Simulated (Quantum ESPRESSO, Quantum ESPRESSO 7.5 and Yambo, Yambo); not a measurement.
# GaN (honeycomb monolayer): G0W0 on several meshes in Yambo

Aim: the GW shift of GaN (honeycomb monolayer) against the k mesh.

Calculated with Quantum ESPRESSO 7.5 and Yambo 5.3.0; PBE and many-body steps on it, plane waves.

## (1) The structure

The cell holds 2 atoms: 1 Ga and 1 N. Cell: a = 3.213 Å, b = 3.213 Å, c = 14.000 Å, α = 90.0°, β = 90.0°, γ = 120.0°. Vacuum lies along c.

Coordinates:

```cif
data_structure
_symmetry_space_group_name_H-M 'P 1'
_symmetry_Int_Tables_number 1
_cell_length_a 3.2129
_cell_length_b 3.2129
_cell_length_c 14.0000
_cell_angle_alpha 90.000
_cell_angle_beta 90.000
_cell_angle_gamma 120.000
_cell_volume 125.16
loop_
_atom_site_label
_atom_site_type_symbol
_atom_site_fract_x
_atom_site_fract_y
_atom_site_fract_z
_atom_site_occupancy
Ga1 Ga 0.33333 0.66667 0.50004 1
N2 N 0.66667 0.33333 0.49996 1
```

The structure was relaxed with PBE. The runs that relaxed it are not among those shown.

## (2) Empty states on the mesh, 9×9×1 mesh, 175 bands

This step: Quantum ESPRESSO 7.5; DFT, PBE, plane waves, norm-conserving pseudopotentials.

The sums over transitions need many empty states on a uniform mesh; this step solves for them.

File pw.in:

```
&control
  calculation = 'nscf'
  prefix = 'x'
  outdir = 'o'
  pseudo_dir = 'pseudo'
/
&system
  ibrav = 0
  nat = 2
  ntyp = 2
  ecutwfc = 72.0
  nbnd = 175
  force_symmorphic = .true.
/
&electrons
  conv_thr = 1e-9
  electron_maxstep = 80
  diago_full_acc = .true.
  diago_thr_init = 5e-6
/
ATOMIC_SPECIES
  Ga 69.723 Ga.upf
  N 14.007 N.upf
CELL_PARAMETERS angstrom
  3.2128946041 -0.0000000000 0.0000000000
  -1.6064473020 2.7824483469 0.0000000000
  0.0000000000 0.0000000000 14.0000000000
ATOMIC_POSITIONS crystal
  Ga 0.3333333333 0.6666666667 0.5000398335
  N 0.6666666667 0.3333333333 0.4999601665
K_POINTS automatic
  9 9 1 0 0 0
```

Run with:

```console
$ OMP_NUM_THREADS=1 mpirun -n 4 pw.x -nk 4 -in pw.in > pw.out
```

Output:

```text
Program PWSCF v.7.5 starts

     This program is part of the open-source Quantum ESPRESSO suite
     for quantum simulation of materials; please cite
         "P. Giannozzi et al., J. Phys.:Condens. Matter 21 395502 (2009);
         "P. Giannozzi et al., J. Phys.:Condens. Matter 29 465901 (2017);
         "P. Giannozzi et al., J. Chem. Phys. 152 154105 (2020);
     in publications or presentations arising from this work. More details at

     Atomic positions and unit cell read from directory:
     o/x.save/

     Message from routine setup:
[...]
35.2539  35.6268  35.8761  36.1072  36.4073  36.8067  37.1951  37.7101
     [... 10 further rows ...]
    65.4858  65.6798  65.7708  65.7918  66.9845  67.1715  67.4409  68.0080
    68.0139  68.3768  68.7288  69.6640  69.9488  70.0659  70.8334

          k = 0.0000 0.3849 0.0000 (  8718 PWs)   bands (ev):

     [... further k-points ...]

     highest occupied, lowest unoccupied level (ev):    -2.4504   -0.2760

     XML data file, pseudopotentials, collected wavefunctions

=------------------------------------------------------------------------------=
   JOB DONE.
=------------------------------------------------------------------------------=
```

Elapsed: 44 s, on 4 MPI ranks of Arm Neoverse V1, shared host; peak memory 0.74 GiB.

Numbers from this step:

| Item | Value |
| --- | --- |
| gap | 2.174 eV |
| k of the valence top | 0.3333, 0.3333, 0 |
| k of the conduction bottom | 0, 0, 0 |
| least direct gap | 2.507 eV |
| k points computed | 12 |
| lowest point of the top converged band, above the valence top | 70.5696 eV |

On this mesh the gap is 2.174 eV.

The density comes from a self-consistent run that is not shown.

## (3) Conversion and set-up

This step: Yambo 5.3.0; conversion and set-up on PBE, plane waves, norm-conserving pseudopotentials.

The states are converted to the many-body program's format and the q mesh is built.

Run with:

```console
$ (cd o/x.save; p2y > p2y.log; mv SAVE ../..); yambo > setup.log
```

Output:

```text
 Yambo, version 5.3.0

 [02] CORE Variables Setup
 =========================

  [02.01] Unit cells
  ==================

  Cell kind             :  HCP
  Atoms in the cell     :  Ga  N
  number of Ga atoms    :  1
  number of N  atoms    :  1

  List of atomic masses
  Mass of Ga    :  69.72300
  Mass of N     :  14.00700

  List of atomic coordinates    : [cc]
  Ga1       : -0.24058E-09   3.5054       13.229      order 1
  N1       :   3.03575   1.75269  13.22703  order 2

  Alat factors          :   6.07149   5.25807  26.45617 [a.u.]
  Direct lattice volume :  844.5945 [a.u.]
[...]
K/Q-points units:
 rlu = crystal or reduced units; cc = cartesian coordinates; iku = interal k-units

 Q [ 1]         [rlu]:  0.000000  0.000000  0.000000
 Q [ 2]         [rlu]:  0.59999E-17  0.11111       0.0000
 Q [ 3]         [rlu]:  0.12000E-16  0.22222       0.0000
[...]
Q [ 8]         [rlu]:  0.111111  0.333333  0.000000
 Q [ 9]         [rlu]:  0.111111  0.444444  0.000000
 Q [10]         [rlu]:  0.222222  0.222222  0.000000
 Q [11]         [rlu]:  0.222222  0.333333  0.000000
 Q [12]         [rlu]:  0.333333  0.333333  0.000000

  [03.01] X indexes
  =================

   [03.01.01] Sigma indexes
   ========================

 [06] Game Over & Game summary
```

## (4) 9×9×1

Now the one-shot GW correction: screening in the RPA, then the self-energy of the levels asked for.

This step: G0W0 on PBE, plane waves, norm-conserving pseudopotentials.

File gw2.in:

```
HF_and_locXC
gw0
dyson
ppa
em1d
rim_cut
rim_w
RandQpts= 3000000
RandGvec= 100 RL
CUTGeo= "slab z"
RandGvecW= 9 RL
EXXRLvcs= 72 Ry
VXCRLvcs= 288 Ry
Chimod= "HARTREE"
% BndsRnXp
 1 | 86 |
%
NGsBlkXp= 9.5 Ry
% LongDrXp
 1 | 1 | 0 |
%
% GbndRnge
 1 | 86 |
%
DysSolver= "n"
ExtendOut
PPAPntXp= 27.21138 eV
% QPkrange
 12 | 12 | 8 | 11 |
 1 | 1 | 8 | 11 |
%
```

Run with:

```console
$ OMP_NUM_THREADS=1 mpirun -n 4 yambo -F gw2.in -J gw2 -C gw2 > gw2.log
```

Output:

```text
 Yambo, version 5.3.0

 [02] CORE Variables Setup
 =========================

  [... cell, symmetries and grids as in the set-up ...]

  [02.05] Energies & Occupations
  ==============================

  [X] === General ===
  [X] Electronic Temperature                        :  0.000000  0.000000 [eV K]
  [X] Bosonic    Temperature                        :  0.000000  0.000000 [eV K]
  [X] Finite Temperature mode                       : no
  [X] El. density                                   :  0.14382E+24 [cm-3]
  [X] Fermi Level                                   : -2.450356 [eV]

  [X] === Gaps and Widths ===
  [X] Conduction Band Min                           :  2.174319 [eV]
  [X] Valence Band Max                              :  0.000000 [eV]
  [X] Filled Bands                                  :   9
  [X] Empty Bands                                   :   10  175
  [X] Direct Gap                                    :  2.507052 [eV]
  [X] Direct Gap localized at k                     :  1
  [X] Indirect Gap                                  :  2.174319 [eV]
  [X] Indirect Gap between kpts                     :  12   1
  [X] Last valence band width                       :  1.345545 [eV]
  [X] 1st conduction band width                     :  3.094321 [eV]

 [03] Transferred momenta grid and indexing
 ==========================================

 IBZ Q-points                                      :  12
 BZ  Q-points                                      :   81

 K/Q-points units:
 rlu = crystal or reduced units; cc = cartesian coordinates; iku = interal k-units

 Q [ 1]         [rlu]:  0.000000  0.000000  0.000000
 Q [ 2]         [rlu]:  0.59999E-17  0.11111       0.0000
 Q [ 3]         [rlu]:  0.12000E-16  0.22222       0.0000
 Q [ 4]         [rlu]:  0.18000E-16  0.33333       0.0000
 Q [ 5]         [rlu]:  0.24000E-16  0.44444       0.0000
 Q [ 6]         [rlu]:  0.111111  0.111111  0.000000
 Q [ 7]         [rlu]:  0.111111  0.222222  0.000000
 Q [ 8]         [rlu]:  0.111111  0.333333  0.000000
 Q [ 9]         [rlu]:  0.111111  0.444444  0.000000
 Q [10]         [rlu]:  0.222222  0.222222  0.000000
 Q [11]         [rlu]:  0.222222  0.333333  0.000000
 Q [12]         [rlu]:  0.333333  0.333333  0.000000

 [04] Coloumb potential Random Integration (RIM)
 ===============================================

 Performing RIM of v_slab

  [04.01] RIM initialization
  ==========================

  * Diagonal components only detected *

  8 x (sBL volume)        :  0.029007 [a.u.]
  sBZ random points       :  3000000
  Points outside the sBZ  :  24001124
  RL volume               :  0.293692 [a.u.]
  Integrated volume       :  0.293678 [a.u.]

  [04.02] RIM integrals
  =====================

  Gamma point sphere radius             :  0.031176 [a.u.]
  Points outside the sphere             :  2398760
  [Int_sBZ(q=0) 1/q^2]*(Vol_sBZ)^(-1/3) =:  7.241949
                                 should be <:  7.795600

  Summary of Coulomb integrals for non-metallic bands |Q|[au] RIM/Bare

  Q [1] 0.100000E-4 0.928979 * Q [2] 0.132773 0.898647
  Q [6] 0.229970 0.987339 * Q [3] 0.265547 0.998666
  Q [7] 0.351286 1.008532 * Q [4] 0.398320 1.009451
  Q [10] 0.459941 1.008860 * Q [8] 0.478722 1.008580
  Q [5] 0.531094 1.007625 * Q [11] 0.578746 1.006673
  Q [9] 0.608445 1.006172 * Q [12] 0.689911 1.004908
  Non-periodic chartesian directions : none
  Optical renormalization            :  26.45617 [au]
  Polarizability dimension           : length

 [05] Coloumb potential CutOffslab
 =================================

 Cut directionsZ
 Slab Cutoff:Z
 Symmetry test passed : yes

 [06] Dipoles
 ============

  [06.01] Setup: observables and procedures
  =========================================

 [07] Dynamic Dielectric Matrix (PPA)
 ====================================

 [WR./gw2//ndb.pp]---------------------------------------------------------------
  Brillouin Zone Q/K grids (IBZ/BZ)                :   12   81   12   81
  RL vectors                                       :  10775 [WF]
[...]
<9|nlXC|9> = -21.35127  0.16284E-16 <9|lXC|9> = -18.32469  0.47204E-16
 <10|nlXC|10> = -7.242972  0.13779E-17 <10|lXC|10> = -10.91415  0.38040E-25
 <11|nlXC|11> = -2.492757  0.79841E-18 <11|lXC|11> = -4.732583 -0.11801E-16

  Corrections @ K [12] :  [eV]
 <8|nlXC|8> = -19.52848  0.89295E-17 <8|lXC|8> = -14.36821  0.94408E-16
 <9|nlXC|9> = -19.69369  0.20281E-16 <9|lXC|9> = -16.05736  0.31454E-30
 <10|nlXC|10> = -4.893069 -0.14871E-17 <10|lXC|10> = -8.607072  0.18882E-15
 <11|nlXC|11> = -7.886081  0.78490E-18 <11|lXC|11> = -13.80976 -0.39522E-28

  [08.01] Hartree-Fock occupations report
  =======================================

  [Hartree-Fock] === General ===
  [Hartree-Fock] Electronic Temperature             :  0.000000  0.000000 [eV K]
  [Hartree-Fock] Bosonic    Temperature             :  0.000000  0.000000 [eV K]
  [Hartree-Fock] Finite Temperature mode            : no
  [Hartree-Fock] El. density                        :  0.14382E+24 [cm-3]
  [Hartree-Fock] Fermi Level                        : -2.450356 [eV]

  [Hartree-Fock] === Gaps and Widths ===
  [Hartree-Fock] Conduction Band Min                :  2.884319 [eV]
  [Hartree-Fock] Valence Band Max                   : -0.183594 [eV]
  [Hartree-Fock] Filled Bands                       :   9
  [Hartree-Fock] Empty Bands                        :   10  175
  [Hartree-Fock] Direct Gap                         :  3.458548 [eV]
  [Hartree-Fock] Direct Gap localized at k          :  2
  [Hartree-Fock] Indirect Gap                       :  3.067913 [eV]
  [Hartree-Fock] Indirect Gap between kpts          :  11   2
  [Hartree-Fock] Last valence band width            :  3.452742 [eV]
  [Hartree-Fock] 1st conduction band width          :  5.915376 [eV]

 [09] Dyson equation: Newton solver
 ==================================

  [09.01] RIM-W interpolation
  ===========================

  [WARNING] RIM-W works only for 2D semiconductors with slab cutoff
  Found compatible q grid: 2D
  q_min[ 1 ]:  0.11111      0.61519E-11   0.0000     [rlu]
   0.111111  0.055556  0.000000 [iku]
  q_min[ 2 ]:  0.59999E-17  0.11111       0.0000     [rlu]
   0.59999E-17  0.11111       0.0000     [iku]
  G-vectors :   9
  G-vectors loaded:   61
  Number of interpolated frequencies:  2

  Evaluating coefficients q = 0
  Evaluating coefficients q = 0

  [09.02] RIM-W integrals
  =======================

  8 x (sBL volume)        :  0.029007 [a.u.]
  sBZ random points       :  3000000
  Points outside the sBZ  :  24001124
  RL volume               :  0.293692 [a.u.]
  Integrated volume       :  0.293678 [a.u.]

  [09.03] RIM integrals
  =====================

  Comparison between head Wc = W - v averages: < Wc > [au] RIM-W/RIM

   < -Wc [Q = 1] > 0.128252E-1 0.880795E-5 * < -Wc [Q = 2] > 0.003428 0.003323
   < -Wc [Q = 3] > 0.734549E-3 0.722877E-3 * < -Wc [Q = 4] > 0.257520E-3 0.254621E-3
   < -Wc [Q = 5] > 0.116595E-3 0.115688E-3 * < -Wc [Q = 6] > 0.001044 0.001025
   < -Wc [Q = 7] > 0.361567E-3 0.357344E-3 * < -Wc [Q = 8] > 0.157049E-3 0.155824E-3
   < -Wc [Q = 9] > 0.798606E-4 0.794181E-4 * < -Wc [Q = 10] > 0.176677E-3 0.175383E-3
   < -Wc [Q = 11] > 0.934946E-4 0.930416E-4 * < -Wc [Q = 12] > 0.568096E-4 0.566321E-4

  Comparison between head Wc = W - v averages: < Wc > [au] RIM-W/RIM

   < -Wc [G = 1,G`=0] > 0.128252E-1 0.880795E-5 * < -Wc [G = 2,G`=0] >-0.964105E-3  0.00000
   < -Wc [G = 3,G`=0] >-0.964105E-3  0.00000 * < -Wc [G = 4,G`=0] > 0.563032E-4  0.00000
   < -Wc [G = 5,G`=0] > 0.563032E-4  0.00000 * < -Wc [G = 6,G`=0] >-0.328877E-4  0.00000
   < -Wc [G = 7,G`=0] >-0.328877E-4  0.00000 * < -Wc [G = 8,G`=0] > 0.946304E-6  0.00000
   < -Wc [G = 9,G`=0] > 0.946304E-6  0.00000

 [10] G0W0 (W PPA)
 =================

 [  GW  ] Bands range     :    1   86
 [GW/PPA] G damping       :  0.100000 [eV]

 QP @ state[ 1 ] K range:  1  1
 QP @ state[ 1 ] b range:   8  11
 QP @ state[ 2 ] K range:  12  12
 QP @ state[ 2 ] b range:   8  11

  Sc/G bands                                       :    1   86
  Sc/G damping                                     :  0.100000 ev
  Sc bands terminator                              : no
  Sx RL components                                 :   8789

  QP @ state[ 1 ] K range                          :  1  1
  QP @ state[ 1 ] b range                          :   8  11
  QP @ state[ 2 ] K range                          :  12  12
  QP @ state[ 2 ] b range                          :   8  11
  GF energies kind                                 : Perdew, Burke & Ernzerhof(X)+Perdew, Burke & Ernzerhof(C)
  GF WF`s kind                                     : Perdew, Burke & Ernzerhof(X)+Perdew, Burke & Ernzerhof(C)
  Xs energies kind                                 : Perdew, Burke & Ernzerhof(X)+Perdew, Burke & Ernzerhof(C)
  Xs WF`s kind                                     : Perdew, Burke & Ernzerhof(X)+Perdew, Burke & Ernzerhof(C)

 [14] Game Over & Game summary
```

Numbers from this step:

* G0W0 gap on the points computed: 3.903 eV
* starting gap on the mesh: 2.174 eV
* k of the valence top: 0.3333, 0.3333, 0
* k of the conduction bottom: 0, 0, 0
* least direct G0W0 gap on the computed points: 3.920 eV
* Z at the valence top: 0.7742
* Z at the conduction bottom: 0.8316

The gap on the mesh goes from 2.17 eV to 3.90 eV, a correction of +1.73 eV.

## (5) Empty states on the mesh, 6×6×1 mesh, 86 bands

This step: Quantum ESPRESSO 7.5; DFT, PBE, plane waves, norm-conserving pseudopotentials.

pw.in, as its differences from that of step 2:

```diff
@@ -11,3 +11,3 @@
   ecutwfc = 72.0
-  nbnd = 175
+  nbnd = 86
   force_symmorphic = .true.
@@ -31,2 +31,2 @@
 K_POINTS automatic
-  9 9 1 0 0 0
+  6 6 1 0 0 0
```

Run with:

```console
$ OMP_NUM_THREADS=1 mpirun -n 4 pw.x -nk 4 -in pw.in > pw.out
```

Output:

```text
[banner, memory and clock lines left out]
Program PWSCF v.7.5 starts

     Atomic positions and unit cell read from directory:
     o/x.save/

     Message from routine setup:
     using ibrav=0 with symmetry is DISCOURAGED, use correct ibrav instead

     G-vector sticks info

     bravais-lattice index     =            0
     lattice parameter (alat)  =       6.0715  a.u.
     unit-cell volume          =     844.5945 (a.u.)^3
     number of atoms/cell      =            2
     number of atomic types    =            2
     number of electrons       =        18.00
[...]
k = 0.0000 0.1925 0.0000 (  8702 PWs)   bands (ev):

[...]
37.9840  38.2533  38.6896  39.0444  40.4992  40.8820

          k = 0.0000 0.3849 0.0000 (  8718 PWs)   bands (ev):

[...]
33.6869  34.3443  34.5838  34.6611  34.6703  35.0103  35.5622  36.5262
    36.7460  36.9666  37.8423  37.8819  38.5392  38.7008  38.9447  39.1784
    39.7205  39.8182  40.1937  40.5059  41.0654  41.4154

          k = 0.0000-0.5774 0.0000 (  8714 PWs)   bands (ev):

     [... further k-points ...]

     highest occupied, lowest unoccupied level (ev):    -2.4504   -0.2760

     XML data file, pseudopotentials, collected wavefunctions
```

Wall time 13 s (4 MPI ranks); peak memory 0.49 GiB; 51 s of CPU time.

Numbers from this step:

```
gap                                                           : 2.174 eV
k of the valence top                                          : 0.3333, 0.3333, 0
k of the conduction bottom                                    : 0, 0, 0
least direct gap                                              : 2.507 eV
k points computed                                             : 7
lowest point of the top converged band, above the valence top : 41.31 eV
```

On this mesh the gap is 2.174 eV.

## (6) Conversion and set-up

This step: Yambo 5.3.0; conversion and set-up on PBE, plane waves, norm-conserving pseudopotentials.

Run with:

```console
$ (cd o/x.save; p2y > p2y.log; mv SAVE ../..); yambo > setup.log
```

Output:

```text
 Yambo, version 5.3.0

 [02] CORE Variables Setup
 =========================

  [02.01] Unit cells
  ==================

  Cell kind             :  HCP
  Atoms in the cell     :  Ga  N
  number of Ga atoms    :  1
  number of N  atoms    :  1

  List of atomic masses
  Mass of Ga    :  69.72300
  Mass of N     :  14.00700

  List of atomic coordinates    : [cc]
  Ga1       : -0.24058E-09   3.5054       13.229      order 1
  N1       :   3.03575   1.75269  13.22703  order 2

  Alat factors          :   6.07149   5.25807  26.45617 [a.u.]
  Direct lattice volume :  844.5945 [a.u.]
[...]
BZ  Q-points                                      :   36

 K/Q-points units:
 rlu = crystal or reduced units; cc = cartesian coordinates; iku = interal k-units

 Q [1]          [rlu]:  0.000000  0.000000  0.000000
 Q [2]          [rlu]:  0.89999E-17  0.16667       0.0000
 Q [3]          [rlu]:  0.18000E-16  0.33333       0.0000
 Q [4]          [rlu]: -0.27000E-16 -0.50000       0.0000
 Q [5]          [rlu]:  0.166667  0.166667  0.000000
 Q [6]          [rlu]:  0.166667  0.333333  0.000000
 Q [7]          [rlu]:  0.333333  0.333333  0.000000

  [03.01] X indexes
  =================

   [03.01.01] Sigma indexes
   ========================

 [06] Game Over & Game summary
```

(Part 1 of 2 ends here.)

[Paths, hosts, dates, memory and timing lines, banners, echoed tables and standing remarks are left out of the program output.]

[Logs are printed without paths, hosts, clocks, repeated set-up lines and the standing remarks that a program may print on its own settings, such as how far it seeks lower states.]

[Runs of the session that timed out or met a known fault of the program may be left out.]

[Hosts, paths, dates, database ids (printed as entryN), source tags and the programs' standing remarks are cut or masked in the printed files.]
